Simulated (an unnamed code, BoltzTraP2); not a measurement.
# Strain and the band edges of RbAgBr2 (invented, alpha-NaFeO2 type)

Wanted: volume and shear deformation potentials of RbAgBr2 (invented, alpha-NaFeO2 type), with elastic constants from the same runs. The cell was relaxed beforehand at this level; its volume lies 21.8 % under that of the starting entry.

Calculated with the unnamed code; DFT LDA, scalar-relativistic, plane waves, PAW.

### Step 1. Starting point

It takes space group R-3m (No. 166, trigonal). Conventional cell: a = 4.287 Å, b = 4.287 Å, c = 21.082 Å, α = 90.00°, β = 90.00°, γ = 120.00°. Rb has 6 Br at 3.27 Å nearest. Nearest to Ag lie 6 Br at 2.84 Å. Br has 3 Ag at 2.84 Å and 3 Rb at 3.27 Å nearest. Farther neighbours and most contacts between anions are not listed.

### Step 2. Tight relaxation

The runs that follow take small differences, which need a base closer to rest than an ordinary relaxation gives.

Contents of input.yaml:

```yaml
crystal:
  lattice:
    - [2.1435778074, 1.2375952241, 7.0274800379]
    - [-2.1435778074, 1.2375952241, 7.0274800379]
    - [0.0, -2.4751904482, 7.0274800379]
  atoms:
    - { symbol: Rb, position: [1.0, 0.0, 0.0] }
    - { symbol: Ag, position: [0.5, 0.5, 0.5] }
    - { symbol: Br, position: [0.2322598203, 0.2322598203, 0.2322598203] }
    - { symbol: Br, position: [0.7677401797, 0.7677401797, 0.7677401797] }
kpoints:
  mp_grid: { grid: [9, 9, 9] }
hamiltonian:
  xc: lda
scf:
  occupations: { method: fixed }
output:
  forces: true
  stress: true
  eigenvalues: true
relax:
  adjacent_minimum: "off"
  f_tol: 0.001
  max_steps: 60
  cell: { stress_tol: 0.01 }
```

Run with:

```bash
$ dft run input.yaml --threads 2 --pin off --max-ram 5120MiB --backend cpu --events-out ev --progress --plain --runs-dir out
```

Numbers of over 12 decimals in the logs are rounded to 6 here.

What it wrote:

```text
[...]
cell:  # Å, volume = 111.8966 Å³
    - [2.143949, 1.237809, 7.027447]
    - [-2.143949, 1.237809, 7.027447]
    - [0, -2.475619, 7.027447]
  atoms:
    - { symbol: Rb, position: [1.0, -5.551115123125783e-17, 0.0] }
    - { symbol: Ag, position: [0.500000, 0.500000, 0.500000] }
    - { symbol: Br, position: [0.232267, 0.232267, 0.232267] }
    - { symbol: Br, position: [0.767733, 0.767733, 0.767733] }
[key lines of the parts left out:]
SCF converged after 5 iterations
Free energy (F): -16020.447264 eV
Fermi energy:    5.529264 eV
P = ⅓ Tr σ = 0.0001 GPa (0.001 kbar)
```

Wall time 6.3 s (2 threads of AMD EPYC 9R45, shared host); peak memory 0.57 GiB.

Little changed from the start: no atom moved by 0.005 Å and no cell edge by 0.1 %.

Numbers from this step:

- free energy: -16020.4473 eV
- pressure: 8.91e-5 GPa
- energy per atom: -4005.1118 eV
- volume per atom: 27.97 Å³
- VBM k: 0.4444, 0.4444, 0.4444
- CBM k: 0, 0, 0
- gap on the ground-state mesh: 1.939 eV
- direct gap on the ground-state mesh: 2.094 eV

### Step 3. Effective masses

The curvature is taken from levels at small steps around each extremum, in 13 directions and at two step lengths.

Contents of input.yaml:

```yaml
crystal:
  lattice:
    - [2.1439487859, 1.2378094087, 7.0274466578]
    - [-2.1439487859, 1.2378094087, 7.0274466578]
    - [0.0, -2.4756188173, 7.0274466578]
  atoms:
    - { symbol: Rb, position: [1.0, 0.0, 0.0] }
    - { symbol: Ag, position: [0.5, 0.5, 0.5] }
    - { symbol: Br, position: [0.2322672203, 0.2322672203, 0.2322672203] }
    - { symbol: Br, position: [0.7677327797, 0.7677327797, 0.7677327797] }
kpoints:
  mp_grid: { grid: [9, 9, 9] }
hamiltonian:
  xc: lda
scf:
  occupations: { method: gaussian, width: 0.01 }
  n_extra_bands: 10
output:
  eigenvalues: true
  eigenstates:
    kpoints:
      - [0.0, 0.0, 0.0]
      - [0.00272976, -0.00272976, 0.0]
      - [0.001576028, 0.001576028, -0.003152056]
      - [0.008947623, 0.008947623, 0.008947623]
      - [0.003044652, -0.000815812, -0.00222884]
      - [0.000815812, -0.003044652, 0.00222884]
      - [0.008257157, 0.004396693, 0.006326925]
      - [-0.004396693, -0.008257157, -0.006326925]
      [... 151 more points cut here ...]
checkpoint:
  read: start.run
  write: ck
  compress: false
  write_wavefunctions: false
  write_every: 100000
```

What it wrote:

```text
[...]
Crystal: 4 atoms, lattice volume = 111.897 Å³
Basis set: ecut = 420 eV, 2147 PW (Γ), FFT grids on a1−a3, a2−a3, a3
Bands: 31, of which v1, the nominal top of the filled ones, is band 21 counted from 1 (20 counted from 0)
Symmetry: 12 space group operations
[...]
k-points: 85 of 729
[...]
--- Band table (eV; the first three rows and the last of 85) ---
  k-point 0: bands = [... 17 lower, 4.0760, 4.3521, 5.3745, 5.3745, 7.4684, 9.9654, 10.8449, 12.2007, ... 6 higher]
  k-point 1: bands = [... 17 lower, 4.0743, 4.3049, 5.2701, 5.3647, 7.9456, 10.1858, 10.9093, 11.9303, ... 6 higher]
  k-point 2: bands = [... 17 lower, 3.9812, 4.1548, 4.9704, 5.3778, 8.8580, 10.3453, 10.8922, 11.8469, ... 6 higher]
  k-point 84: bands = [... 17 lower, 3.9821, 4.1898, 5.2564, 5.4519, 8.8809, 9.8855, 10.1987, 11.8477, ... 6 higher]
[key lines of the parts left out:]
SCF converged after 3 iterations
Free energy (F): -16020.447264 eV
Fermi energy:    6.498875 eV
```

Wall time 4.6 s (2 threads); peak memory 0.58 GiB; 8.9 s of CPU time.

This step gave:

* gap: 1.935 eV
* least direct gap at the extrema: 2.094 eV

Principal masses from central differences at 0.008 and 0.03 1/Å; none where several bands meet, where no mass tensor could be fitted or where the gap at the point is too small for a parabola. Band extrema:

| band | point | k1 | k2 | k3 | valleys in the zone | degeneracy | E - E_VBM (eV) | direct gap there (eV) | m1 (m_e) | m2 (m_e) | m3 (m_e) | DOS mass of one valley (m_e) | conductivity mass (m_e) | non-parabolicity (1/eV) |
| --- | --- | --- | --- | --- | --- | --- | --- | --- | --- | --- | --- | --- | --- | --- |
| conduction | Γ | 0 | 0 | 0 | 1 | 1 | 1.935 | 2.094 | 0.257 | 0.257 | 0.282 | 0.265 | 0.265 | - |
| valence | T | -0.5 | -0.5 | -0.5 | 1 | 2 | 0 | 3.255 | - | - | - | - | - | - |
| valence | L | 0 | 0 | -0.5 | 3 | 1 | -0.0398 | 4.316 | 0.496 | 1.58 | 7.7 | 1.82 | 1.08 | - |

The refined gap is 1.935 eV, 4 meV under the value on the ground-state mesh, which misses an extremum.

### Step 4. Strained cell: uniform, +0.5 %

Uniform scaling of the cell gives the volume potentials and the stiffness against it.

The cell differs from the one that the last finished run ended in (a 7.451 → 7.488 Å, b 7.451 → 7.488 Å, c 7.451 → 7.488 Å).

Contents of input.yaml:

```yaml
crystal:
  lattice:
    - [2.1546685298, 1.2439984557, 7.0625838911]
    - [-2.1546685298, 1.2439984557, 7.0625838911]
    - [0.0, -2.4879969114, 7.0625838911]
  atoms:
    - { symbol: Rb, position: [1.0, 0.0, 0.0] }
    - { symbol: Ag, position: [0.5, 0.5, 0.5] }
    - { symbol: Br, position: [0.2322672203, 0.2322672203, 0.2322672203] }
    - { symbol: Br, position: [0.7677327797, 0.7677327797, 0.7677327797] }
kpoints:
  mp_grid: { grid: [6, 6, 6] }
hamiltonian:
  xc: lda
scf:
  occupations: { method: gaussian, width: 0.01 }
  n_extra_bands: 8
output:
  forces: true
  stress: true
  eigenvalues: true
  eigenstates: { kpoints: [[0.0, 0.0, 0.0], [0.5, 0.5, 0.5]] }
  write_potential: true
  volumetric_format: npy
relax:
  adjacent_minimum: "off"
  f_tol: 0.002
  max_steps: 30
```

What it wrote:

```text
[...]
--- Relaxed structure (3 steps of the walk, 3 accepted, 0 SCFs on fresh bases) ---
  F+E_penalty+E_count = -16020.44434436 eV   max|allowed force component| = 3.655e-6 eV/Å
  atoms:
    - { symbol: Rb, position: [1.000000, -1.1102230246251565e-16, -5.551115123125783e-17] }
    - { symbol: Ag, position: [0.500000, 0.500000, 0.500000] }
    - { symbol: Br, position: [0.232058, 0.232058, 0.232058] }
    - { symbol: Br, position: [0.767942, 0.767942, 0.767942] }
[key lines of the parts left out:]
SCF converged after 4 iterations
Free energy (F): -16020.444344 eV
Fermi energy:    6.304175 eV
P = ⅓ Tr σ = -0.5027 GPa (-5.027 kbar)
```

The job ended after 3 s (2 threads; peak memory 0.48 GiB).

No atom moved by 0.005 Å in the relaxation.

From the run's Fermi level; bands 1 to 21 are filled. Levels at the listed points:

```
 k1   k2   k3  band 19 (eV)  band 20 (eV)  band 21 (eV)  band 22 (eV)  band 23 (eV)  band 24 (eV)
  0    0    0        -2.114        -1.106        -1.106        0.9558         3.488         4.339
0.5  0.5  0.5        -2.534       -0.9558       -0.9558         2.252         3.049         3.578
```

The pressure is -0.50 GPa.

### Step 5. Strained cell: uniform, -0.5 %

The same strain reversed: the difference of the two runs gives the linear term.

The cell differs from the one that the last finished run ended in (a 7.488 → 7.413 Å, b 7.488 → 7.413 Å, c 7.488 → 7.413 Å).

input.yaml: that of step 4 with these lines changed.

```diff
@@ -2,5 +2,5 @@
   lattice:
-    - [2.1546685298, 1.2439984557, 7.0625838911]
-    - [-2.1546685298, 1.2439984557, 7.0625838911]
-    - [0.0, -2.4879969114, 7.0625838911]
+    - [2.133229042, 1.2316203616, 6.9923094245]
+    - [-2.133229042, 1.2316203616, 6.9923094245]
+    - [0.0, -2.4632407232, 6.9923094245]
   atoms:
```

What it wrote:

```text
[...]
Crystal: 4 atoms, lattice volume = 110.227 Å³
Basis set: ecut = 420 eV, 2135 PW (Γ), FFT grids on a1−a2, a2, −a2+a3
Bands: 29, of which v1, the nominal top of the filled ones, is band 21 counted from 1 (20 counted from 0)
Symmetry: 12 space group operations
[...]
k-points: 32 of 216
[...]
--- Relaxed structure (3 steps of the walk, 3 accepted, 0 SCFs on fresh bases) ---
  F+E_penalty+E_count = -16020.44418649 eV   max|allowed force component| = 1.305e-5 eV/Å
  atoms:
    - { symbol: Rb, position: [1.000000, -1.1102230246251565e-16, 0.0] }
    - { symbol: Ag, position: [0.500000, 0.500000, 0.500000] }
    - { symbol: Br, position: [0.232468, 0.232468, 0.232468] }
    - { symbol: Br, position: [0.767532, 0.767532, 0.767532] }
[key lines of the parts left out:]
SCF converged after 5 iterations
Free energy (F): -16020.444186 eV
Fermi energy:    6.703108 eV
P = ⅓ Tr σ = 0.5502 GPa (5.502 kbar)
```

Run time: 3.1 s. Hardware: 2 threads; peak memory 0.45 GiB.

No atom moved by 0.005 Å in the relaxation.

From the run's Fermi level; bands 1 to 21 are filled. Levels at the listed points:

```
 k1   k2   k3  band 19 (eV)  band 20 (eV)  band 21 (eV)  band 22 (eV)  band 23 (eV)  band 24 (eV)
  0    0    0        -2.184        -1.148        -1.148        0.9793         3.439         4.345
0.5  0.5  0.5        -2.637       -0.9793       -0.9793         2.324          3.03         3.557
```

The pressure is 0.55 GPa.

### Step 6. Strained cell: along x, +0.5 %

A stretch along x gives the potentials and stresses for that axis.

The cell differs from the one that the last finished run ended in (a 7.413 → 7.454 Å, b 7.413 → 7.454 Å, c 7.413 → 7.451 Å).

input.yaml: that of step 5 with these lines changed.

```diff
@@ -2,5 +2,5 @@
   lattice:
-    - [2.133229042, 1.2316203616, 6.9923094245]
-    - [-2.133229042, 1.2316203616, 6.9923094245]
-    - [0.0, -2.4632407232, 6.9923094245]
+    - [2.1546685298, 1.2378094087, 7.0274466578]
+    - [-2.1546685298, 1.2378094087, 7.0274466578]
+    - [0.0, -2.4756188173, 7.0274466578]
   atoms:
```

What it wrote:

```text
[...]
Crystal: 4 atoms, lattice volume = 112.456 Å³
Basis set: ecut = 420 eV, 2167 PW (Γ), FFT grids on a1−a2, a2, −a2+a3
Bands: 29, of which v1, the nominal top of the filled ones, is band 21 counted from 1 (20 counted from 0)
Symmetry: 4 space group operations
[...]
k-points: 68 of 216
[...]
--- Relaxed structure (3 steps of the walk, 3 accepted, 0 SCFs on fresh bases) ---
  F+E_penalty+E_count = -16020.44666419 eV   max|allowed force component| = 1.533e-3 eV/Å
  atoms:
    - { symbol: Rb, position: [1.0, 0.0, -5.551115123125783e-17] }
    - { symbol: Ag, position: [0.5, 0.5, 0.500000] }
    - { symbol: Br, position: [0.232762, 0.232762, 0.230980] }
    - { symbol: Br, position: [0.767238, 0.767238, 0.769020] }
[key lines of the parts left out:]
SCF converged after 5 iterations
Free energy (F): -16020.446664 eV
Fermi energy:    6.437126 eV
P = ⅓ Tr σ = -0.1705 GPa (-1.705 kbar)
```

Wall time 5.9 s (2 threads); peak memory 0.54 GiB.

Hardly anything moved in the relaxation; the energy changed by under 0.2 meV an atom.

From the run's Fermi level; bands 1 to 21 are filled. Levels at the listed points:

```
 k1   k2   k3  band 19 (eV)  band 20 (eV)  band 21 (eV)  band 22 (eV)  band 23 (eV)  band 24 (eV)
  0    0    0        -2.136        -1.135        -1.116        0.9591         3.467         4.352
0.5  0.5  0.5        -2.574       -0.9782       -0.9591         2.269         3.042         3.575
```

### Step 7. Strained cell: along x, -0.5 %

The same strain reversed: the difference of the two runs gives the linear term.

The cell differs from the one that the last finished run ended in (γ 33.6 → 33.3°; other edges change by under 0.2 %).

input.yaml: that of step 6 with these lines changed.

```diff
@@ -2,4 +2,4 @@
   lattice:
-    - [2.1546685298, 1.2378094087, 7.0274466578]
-    - [-2.1546685298, 1.2378094087, 7.0274466578]
+    - [2.133229042, 1.2378094087, 7.0274466578]
+    - [-2.133229042, 1.2378094087, 7.0274466578]
     - [0.0, -2.4756188173, 7.0274466578]
```

What it wrote:

```text
[...]
Crystal: 4 atoms, lattice volume = 111.337 Å³
Basis set: ecut = 420 eV, 2143 PW (Γ), FFT grids on a1−a2, a2, −a2+a3
Bands: 29, of which v1, the nominal top of the filled ones, is band 21 counted from 1 (20 counted from 0)
Symmetry: 4 space group operations
[...]
k-points: 68 of 216
[...]
--- Relaxed structure (3 steps of the walk, 3 accepted, 0 SCFs on fresh bases) ---
  F+E_penalty+E_count = -16020.44661500 eV   max|allowed force component| = 1.322e-3 eV/Å
  atoms:
    - { symbol: Rb, position: [1.0, -5.551115123125783e-17, 0.0] }
    - { symbol: Ag, position: [0.500000, 0.500000, 0.5] }
    - { symbol: Br, position: [0.231795, 0.231795, 0.233492] }
    - { symbol: Br, position: [0.768205, 0.768205, 0.766508] }
[key lines of the parts left out:]
SCF converged after 5 iterations
Free energy (F): -16020.446615 eV
Fermi energy:    6.575909 eV
P = ⅓ Tr σ = 0.1818 GPa (1.818 kbar)
```

The job ended after 5.9 s (2 threads; peak memory 0.53 GiB).

Hardly anything moved in the relaxation; the energy changed by under 0.2 meV an atom.

From the run's Fermi level; bands 1 to 21 are filled. Levels at the listed points:

```
 k1   k2   k3  band 19 (eV)  band 20 (eV)  band 21 (eV)  band 22 (eV)  band 23 (eV)  band 24 (eV)
  0    0    0        -2.172        -1.147        -1.127        0.9661         3.452         4.325
0.5  0.5  0.5        -2.605       -0.9853       -0.9661         2.297         3.032         3.546
```

### Step 8. Strained cell: along z, +0.5 %

A stretch along z gives the potentials and stresses for that axis.

The cell differs from the one that the last finished run ended in (a 7.448 → 7.484 Å, b 7.448 → 7.484 Å, c 7.451 → 7.484 Å).

input.yaml: that of step 7 with these lines changed.

```diff
@@ -2,5 +2,5 @@
   lattice:
-    - [2.133229042, 1.2378094087, 7.0274466578]
-    - [-2.133229042, 1.2378094087, 7.0274466578]
-    - [0.0, -2.4756188173, 7.0274466578]
+    - [2.1439487859, 1.2378094087, 7.0625838911]
+    - [-2.1439487859, 1.2378094087, 7.0625838911]
+    - [0.0, -2.4756188173, 7.0625838911]
   atoms:
```

What it wrote:

```text
[...]
Crystal: 4 atoms, lattice volume = 112.456 Å³
Basis set: ecut = 420 eV, 2171 PW (Γ), FFT grids on a1−a2, a2, −a2+a3
Bands: 29, of which v1, the nominal top of the filled ones, is band 21 counted from 1 (20 counted from 0)
Symmetry: 12 space group operations
[...]
k-points: 32 of 216
[...]
--- Relaxed structure (2 steps of the walk, 2 accepted, 0 SCFs on fresh bases) ---
  F+E_penalty+E_count = -16020.44660601 eV   max|allowed force component| = 1.414e-3 eV/Å
  atoms:
    - { symbol: Rb, position: [1.0, 5.551115123125783e-17, 0.0] }
    - { symbol: Ag, position: [0.5, 0.5, 0.500000] }
    - { symbol: Br, position: [0.232211, 0.232211, 0.232211] }
    - { symbol: Br, position: [0.767789, 0.767789, 0.767789] }
[key lines of the parts left out:]
SCF converged after 4 iterations
Free energy (F): -16020.446606 eV
Fermi energy:    6.442173 eV
P = ⅓ Tr σ = -0.1657 GPa (-1.657 kbar)
```

It took 2.1 s on 2 threads; peak memory 0.47 GiB.

From the run's Fermi level; bands 1 to 21 are filled. Levels at the listed points:

```csv
k1,k2,k3,band 19 (eV),band 20 (eV),band 21 (eV),band 22 (eV),band 23 (eV),band 24 (eV)
0,0,0,-2.15,-1.117,-1.117,0.9619,3.473,4.31
0.5,0.5,0.5,-2.565,-0.962,-0.962,2.279,3.041,3.544
```

(Part 1 of 2 ends here.)

[Launcher and loader lines and one remark on files are left out of these logs.]

[Logs are printed without paths, hosts, clocks, repeated set-up lines and the standing remarks that a program may print on its own settings, such as how far it seeks lower states.]

[Hosts, paths, dates, database ids (printed as entryN), source tags and the programs' standing remarks are cut or masked in the printed files.]
